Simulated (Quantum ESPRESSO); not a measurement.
# Band extrema and thermoelectric coefficients of NaLaTe2 (invented, started as CuAu-ordered zincblende), part 3 of 7

Aim: where do the bands of NaLaTe2 (invented, started as CuAu-ordered zincblende) have their extrema, how heavy are electrons and holes, and what Seebeck coefficient follows?

Quantum ESPRESSO 7.5; DFT PBEsol, scalar-relativistic, plane waves, GBRV ultrasoft pseudopotentials.

So far, gap on the ground-state mesh (eV): step 2 (a first look on a coarse mesh) 1.87; step 3 (relaxation) 2.18. The relaxed cell has a = 4.991, c = 7.228 Å (conventional setting).

## Step 4: Ground state

The self-consistent density of the unstrained cell, on which its band runs build.

scf.in reads:

```
 &control
    calculation='scf',
    prefix='x',
    outdir='./tmp',
    pseudo_dir='./pseudo',
    tprnfor=.true.,
    tstress=.true.,
 /
 &system
    ibrav=0,
    nat=4,
    ntyp=3,
    ecutwfc=45.0,
    ecutrho=270.0,
    occupations='fixed',
    nbnd=18,
 /
 &electrons
    conv_thr=1.0d-12,
    mixing_beta=0.7,
    electron_maxstep=100,
 /
ATOMIC_SPECIES
 Na     22.9898  Na.upf
 La    138.9055  La.upf
 Te    127.6000  Te.upf
CELL_PARAMETERS angstrom
     4.990929719    0.000000000    0.000000000
     0.000000000    4.990929719    0.000000000
     0.000000000    0.000000000    7.228454921
ATOMIC_POSITIONS crystal
 Na     0.000000000   0.000000000   0.000000000
 La     0.500000000   0.500000000   0.500000000
 Te     0.000000000   0.500000000   0.253769319
 Te     0.500000000   0.000000000   0.746230681
K_POINTS automatic
 6 6 4 0 0 0
```

The run is started by

```sh
> OMP_NUM_THREADS=1 mpirun -n 4 pw.x -nk 4 -in scf.in > scf.out
```

The log of the run:

```text
[banner, memory and clock lines left out]
Program PWSCF v.7.5

     Message from routine setup:
     using ibrav=0 with symmetry is DISCOURAGED, use correct ibrav instead

     G-vector sticks info

     bravais-lattice index     =            0
     lattice parameter (alat)  =       9.4315  a.u.
     unit-cell volume          =    1215.0803 (a.u.)^3
     number of atoms/cell      =            4
     number of atomic types    =            3
     number of electrons       =        32.00
     number of Kohn-Sham states=           18
     kinetic-energy cutoff     =      45.0000  Ry
     charge density cutoff     =     270.0000  Ry
     scf convergence threshold =      1.0E-12
     mixing beta               =       0.7000
     number of iterations used =            8  plain     mixing
     Exchange-correlation= SLA  PW   PSX  PSC
                           (   1   4  10   8   0   0   0)

     celldm(1)=   9.431490  celldm(2)=   0.000000  celldm(3)=   0.000000
     celldm(4)=   0.000000  celldm(5)=   0.000000  celldm(6)=   0.000000

     crystal axes: (cart. coord. in units of alat)
               a(1) = (   1.000000   0.000000   0.000000 )
               a(2) = (   0.000000   1.000000   0.000000 )
               a(3) = (   0.000000   0.000000   1.448318 )

     reciprocal axes: (cart. coord. in units 2 pi/alat)
               b(1) = (  1.000000  0.000000  0.000000 )
               b(2) = (  0.000000  1.000000  0.000000 )
               b(3) = (  0.000000  0.000000  0.690456 )

     PseudoPot. # 1 for Na read from file:
     ./pseudo/Na.upf
     Pseudo is Ultrasoft, Zval =  9.0
     Using radial grid of  819 points,  5 beta functions with:
                l(1) =   0
                l(2) =   0
                l(3) =   1
                l(4) =   1
                l(5) =   2
     Q(r) pseudized with  8 coefficients,  rinner =    1.250   1.250   1.250
                                                       1.250   1.250

     PseudoPot. # 2 for La read from file:
     ./pseudo/La.upf
     Pseudo is Ultrasoft + core correction, Zval = 11.0
     Using radial grid of  995 points,  8 beta functions with:
                l(1) =   0
                l(2) =   0
                l(3) =   1
                l(4) =   1
                l(5) =   2
                l(6) =   2
                l(7) =   3
                l(8) =   3
     Q(r) pseudized with  8 coefficients,  rinner =    1.700   1.700   1.700
                                                       1.700   1.700   1.700
                                                       1.700

     PseudoPot. # 3 for Te read from file:
     ./pseudo/Te.upf
     Pseudo is Ultrasoft + core correction, Zval =  6.0
     Using radial grid of  891 points,  5 beta functions with:
                l(1) =   0
                l(2) =   0
                l(3) =   1
                l(4) =   1
                l(5) =   2
     Q(r) pseudized with  6 coefficients,  rinner =    1.800   1.800   1.800
                                                       1.800   1.800

     atomic species   valence    mass     pseudopotential
     Na                9.00    22.98980     Na( 1.00)
     La               11.00   138.90550     La( 1.00)
     Te                6.00   127.60000     Te( 1.00)

      8 Sym. Ops. (no inversion) found

   Cartesian axes

     site n.     atom                  positions (alat units)
         1        Na     tau(   1) = (   0.0000000   0.0000000   0.0000000  )
         2        La     tau(   2) = (   0.5000000   0.5000000   0.7241592  )
         3        Te     tau(   3) = (   0.0000000   0.5000000   0.3675388  )
         4        Te     tau(   4) = (   0.5000000   0.0000000   1.0807796  )

     number of k points=    30
                       cart. coord. in units 2pi/alat
        k(    1) = (   0.0000000   0.0000000   0.0000000), wk =   0.0138889
        k(    2) = (   0.0000000   0.0000000   0.1726140), wk =   0.0277778
        k(    3) = (   0.0000000   0.0000000  -0.3452280), wk =   0.0138889
        k(    4) = (   0.0000000   0.1666667   0.0000000), wk =   0.0555556
        k(    5) = (   0.0000000   0.1666667   0.1726140), wk =   0.1111111
        k(    6) = (   0.0000000   0.1666667  -0.3452280), wk =   0.0555556
        k(    7) = (   0.0000000   0.3333333   0.0000000), wk =   0.0555556
        k(    8) = (   0.0000000   0.3333333   0.1726140), wk =   0.1111111
        k(    9) = (   0.0000000   0.3333333  -0.3452280), wk =   0.0555556
        k(   10) = (   0.0000000  -0.5000000   0.0000000), wk =   0.0277778
        k(   11) = (   0.0000000  -0.5000000   0.1726140), wk =   0.0555556
        k(   12) = (   0.0000000  -0.5000000  -0.3452280), wk =   0.0277778
        k(   13) = (   0.1666667   0.1666667   0.0000000), wk =   0.0555556
        k(   14) = (   0.1666667   0.1666667   0.1726140), wk =   0.1111111
        k(   15) = (   0.1666667   0.1666667  -0.3452280), wk =   0.0555556
        k(   16) = (   0.1666667   0.3333333   0.0000000), wk =   0.1111111
[...]
k(   23) = (   0.3333333   0.3333333   0.1726140), wk =   0.1111111
        k(   24) = (   0.3333333   0.3333333  -0.3452280), wk =   0.0555556
        k(   25) = (   0.3333333  -0.5000000   0.0000000), wk =   0.0555556
        k(   26) = (   0.3333333  -0.5000000   0.1726140), wk =   0.1111111
        k(   27) = (   0.3333333  -0.5000000  -0.3452280), wk =   0.0555556
        k(   28) = (  -0.5000000  -0.5000000   0.0000000), wk =   0.0138889
        k(   29) = (  -0.5000000  -0.5000000   0.1726140), wk =   0.0277778
        k(   30) = (  -0.5000000  -0.5000000  -0.3452280), wk =   0.0138889

     Dense  grid:    91059 G-vectors     FFT dimensions: (  50,  50,  72)

     Smooth grid:    49603 G-vectors     FFT dimensions: (  45,  45,  60)

     Initial potential from superposition of free atoms

     starting charge      31.9638, renormalised to      32.0000

     negative rho (up, down):  7.601E-02 0.000E+00
     Starting wfcs are   33 randomized atomic wfcs

     per-process dynamical memory:    93.6 Mb

     Self-consistent Calculation

     iteration #  1     ecut=    45.00 Ry     beta= 0.70
     Davidson diagonalization with overlap
     ethr =  1.00E-02,  avg # of iterations =  1.0

     Threshold (ethr) on eigenvalues was too large:
     Diagonalizing with lowered threshold

     Davidson diagonalization with overlap
     ethr =  4.45E-04,  avg # of iterations =  2.0

     negative rho (up, down):  5.921E-02 0.000E+00

     total energy              =    -250.48937781 Ry
     estimated scf accuracy    <       0.15065917 Ry

     iteration #  2     ecut=    45.00 Ry     beta= 0.70
[...]
negative rho (up, down):  5.522E-02 0.000E+00

     total energy              =    -250.52781527 Ry
     estimated scf accuracy    <          3.5E-10 Ry

     iteration # 15     ecut=    45.00 Ry     beta= 0.70
     Davidson diagonalization with overlap
     ethr =  4.75E-13,  avg # of iterations =  4.0

     negative rho (up, down):  5.522E-02 0.000E+00

     total energy              =    -250.52781527 Ry
     estimated scf accuracy    <          2.2E-11 Ry

     iteration # 16     ecut=    45.00 Ry     beta= 0.70
     Davidson diagonalization with overlap
     ethr =  1.00E-13,  avg # of iterations =  1.1

     negative rho (up, down):  5.522E-02 0.000E+00

     total energy              =    -250.52781527 Ry
     estimated scf accuracy    <          1.8E-11 Ry

     iteration # 17     ecut=    45.00 Ry     beta= 0.70
     Davidson diagonalization with overlap
     ethr =  1.00E-13,  avg # of iterations =  1.9

     negative rho (up, down):  5.522E-02 0.000E+00

     total energy              =    -250.52781527 Ry
     estimated scf accuracy    <          4.4E-12 Ry

     iteration # 18     ecut=    45.00 Ry     beta= 0.70
     Davidson diagonalization with overlap
     ethr =  1.00E-13,  avg # of iterations =  1.0

     negative rho (up, down):  5.522E-02 0.000E+00

     total energy              =    -250.52781527 Ry
     estimated scf accuracy    <          2.5E-12 Ry

     iteration # 19     ecut=    45.00 Ry     beta= 0.70
     Davidson diagonalization with overlap
     ethr =  1.00E-13,  avg # of iterations =  1.0

     negative rho (up, down):  5.522E-02 0.000E+00

     total energy              =    -250.52781527 Ry
     estimated scf accuracy    <          1.3E-12 Ry

     iteration # 20     ecut=    45.00 Ry     beta= 0.70
     Davidson diagonalization with overlap
     ethr =  1.00E-13,  avg # of iterations =  1.0

     negative rho (up, down):  5.522E-02 0.000E+00

     End of self-consistent calculation

          k = 0.0000 0.0000 0.0000 (  6169 PWs)   bands (ev):

   -48.1524 -29.6344 -20.2434 -20.2434 -20.2368 -13.3938 -13.2755 -13.2755
    -6.8331  -6.4093   0.8042   1.5652   1.5652   1.6797   2.3755   2.3755
     4.7072   5.3215

          k = 0.0000 0.0000 0.1726 (  6177 PWs)   bands (ev):

   -48.1524 -29.6344 -20.2434 -20.2434 -20.2368 -13.3944 -13.2755 -13.2755
    -6.7853  -6.4587   0.8523   1.5105   1.5105   1.5254   2.4558   2.4558
     4.8977   5.3219

          k = 0.0000 0.0000-0.3452 (  6214 PWs)   bands (ev):

   -48.1524 -29.6344 -20.2434 -20.2434 -20.2368 -13.3949 -13.2755 -13.2755
    -6.7145  -6.5309   0.9305   1.3501   1.4635   1.4635   2.5290   2.5290
     5.0592   5.3212

          k = 0.0000 0.1667 0.0000 (  6194 PWs)   bands (ev):

   -48.1524 -29.6338 -20.2437 -20.2434 -20.2367 -13.3908 -13.3014 -13.2743
    -6.7768  -6.4097   0.9290   1.4386   1.5925   1.7413   2.0490   2.3416
     4.9107   5.3157

          k = 0.0000 0.1667 0.1726 (  6186 PWs)   bands (ev):

   -48.1524 -29.6338 -20.2437 -20.2434 -20.2367 -13.3913 -13.3014 -13.2743
    -6.7347  -6.4525   0.9554   1.3056   1.5458   1.6911   2.1714   2.4050
     5.0312   5.2048

          k = 0.0000 0.1667-0.3452 (  6162 PWs)   bands (ev):

   -48.1524 -29.6338 -20.2437 -20.2434 -20.2367 -13.3918 -13.3013 -13.2743
    -6.6723  -6.5156   1.0014   1.1882   1.5049   1.6237   2.2815   2.4628
     5.1294   5.3151

          k = 0.0000 0.3333 0.0000 (  6192 PWs)   bands (ev):

   -48.1524 -29.6326 -20.2443 -20.2433 -20.2366 -13.3880 -13.3490 -13.2720
    -6.6482  -6.4282   1.0957   1.3785   1.4582   1.6504   1.9475   2.2703
     5.0718   5.2191

          k = 0.0000 0.3333 0.1726 (  6188 PWs)   bands (ev):

   -48.1524 -29.6326 -20.2443 -20.2433 -20.2366 -13.3883 -13.3490 -13.2720
    -6.6235  -6.4519   1.0457   1.1909   1.6242   1.6683   1.9861   2.2977
     5.1336   5.2124

          k = 0.0000 0.3333-0.3452 (  6182 PWs)   bands (ev):

[...]
5.1560   5.2268

          k = 0.0000-0.5000 0.0000 (  6180 PWs)   bands (ev):

[...]
5.1051   5.2354

          k = 0.0000-0.5000 0.1726 (  6204 PWs)   bands (ev):

[...]
5.1675   5.2292

          k = 0.0000-0.5000-0.3452 (  6216 PWs)   bands (ev):

[...]
5.2078   5.2413

          k = 0.1667 0.1667 0.0000 (  6192 PWs)   bands (ev):

[...]
4.9981   5.2274

          k = 0.1667 0.1667 0.1726 (  6178 PWs)   bands (ev):

[...]
5.0866   5.3109

          k = 0.1667 0.1667-0.3452 (  6170 PWs)   bands (ev):

[...]
k = 0.1667 0.3333 0.0000 (  6192 PWs)   bands (ev):

[...]
k = 0.1667 0.3333 0.1726 (  6196 PWs)   bands (ev):

[...]
k = 0.1667 0.3333-0.3452 (  6190 PWs)   bands (ev):

[...]
k = 0.1667-0.5000 0.0000 (  6194 PWs)   bands (ev):

[...]
k = 0.1667-0.5000 0.1726 (  6210 PWs)   bands (ev):

[...]
k = 0.1667-0.5000-0.3452 (  6224 PWs)   bands (ev):

[...]
k = 0.3333 0.3333 0.0000 (  6216 PWs)   bands (ev):

[...]
k = 0.3333 0.3333 0.1726 (  6214 PWs)   bands (ev):

[...]
4.9381   5.0666

          k = 0.3333 0.3333-0.3452 (  6192 PWs)   bands (ev):

[...]
5.0765   5.1716

          k = 0.3333-0.5000 0.0000 (  6228 PWs)   bands (ev):

[...]
4.8596   4.9594

          k = 0.3333-0.5000 0.1726 (  6200 PWs)   bands (ev):

[...]
4.9641   4.9868

          k = 0.3333-0.5000-0.3452 (  6188 PWs)   bands (ev):

   -48.1524 -29.6302 -20.2446 -20.2443 -20.2364 -13.3898 -13.3723 -13.3298
    -6.4346  -6.4183   1.1584   1.1762   1.5707   1.6668   1.9516   2.1271
     5.0370   5.0937

          k =-0.5000-0.5000 0.0000 (  6220 PWs)   bands (ev):

   -48.1524 -29.6296 -20.2446 -20.2446 -20.2363 -13.3884 -13.3884 -13.3349
    -6.3972  -6.3972   0.7991   0.8774   2.0374   2.0742   2.0742   2.0973
     4.8787   4.8787

          k =-0.5000-0.5000 0.1726 (  6200 PWs)   bands (ev):

   -48.1524 -29.6296 -20.2446 -20.2446 -20.2363 -13.3884 -13.3884 -13.3351
    -6.3984  -6.3984   0.9134   1.0019   1.8084   1.9437   2.0811   2.0811
     4.9223   4.9223

          k =-0.5000-0.5000-0.3452 (  6208 PWs)   bands (ev):

   -48.1524 -29.6296 -20.2446 -20.2446 -20.2363 -13.3883 -13.3883 -13.3353
    -6.3995  -6.3995   1.1154   1.1905   1.5049   1.7253   2.0881   2.0881
     4.9775   4.9779

     highest occupied, lowest unoccupied level (ev):     2.5290    4.7072

!    total energy              =    -250.52781527 Ry
     estimated scf accuracy    <          3.0E-13 Ry

     The total energy is the sum of the following terms:
     one-electron contribution =    -118.13442317 Ry
     hartree contribution      =      66.63487764 Ry
     xc contribution           =     -91.69030721 Ry
     ewald contribution        =    -107.33796253 Ry

     convergence has been achieved in  20 iterations

     negative rho (up, down):  5.522E-02 0.000E+00

     Forces acting on atoms (cartesian axes, Ry/au):

     atom    1 type  1   force =     0.00000000    0.00000000    0.00000000
     atom    2 type  2   force =     0.00000000    0.00000000    0.00000000
     atom    3 type  3   force =     0.00000000    0.00000000   -0.00000637
     atom    4 type  3   force =     0.00000000    0.00000000    0.00000637

     Total force =     0.000009     Total SCF correction =     0.000001

     Computing stress (Cartesian axis) and pressure

     negative rho (up, down):  5.522E-02 0.000E+00
          total   stress  (Ry/bohr**3)                   (kbar)     P=       -0.01
  -0.00000008   0.00000000   0.00000000           -0.01        0.00        0.00
   0.00000000  -0.00000008   0.00000000            0.00       -0.01        0.00
   0.00000000   0.00000000  -0.00000001            0.00        0.00       -0.00

     XML data file, charge density, pseudopotentials, collected wavefunctions
```

It took 47 s on 4 MPI ranks of Arm Neoverse V2, shared host; peak memory 0.34 GiB.

At this level the gap is 2.18 eV on the k-mesh of the self-consistent run, which can miss the band edges.

(Part 3 of 7 ends here.)

[Launcher and loader lines and one remark on files are left out of these logs.]

[Logs are printed without paths, hosts, clocks, repeated set-up lines and the standing remarks that a program may print on its own settings, such as how far it seeks lower states.]

[Hosts, paths, dates, database ids (printed as entryN), source tags and the programs' standing remarks are cut or masked in the printed files.]
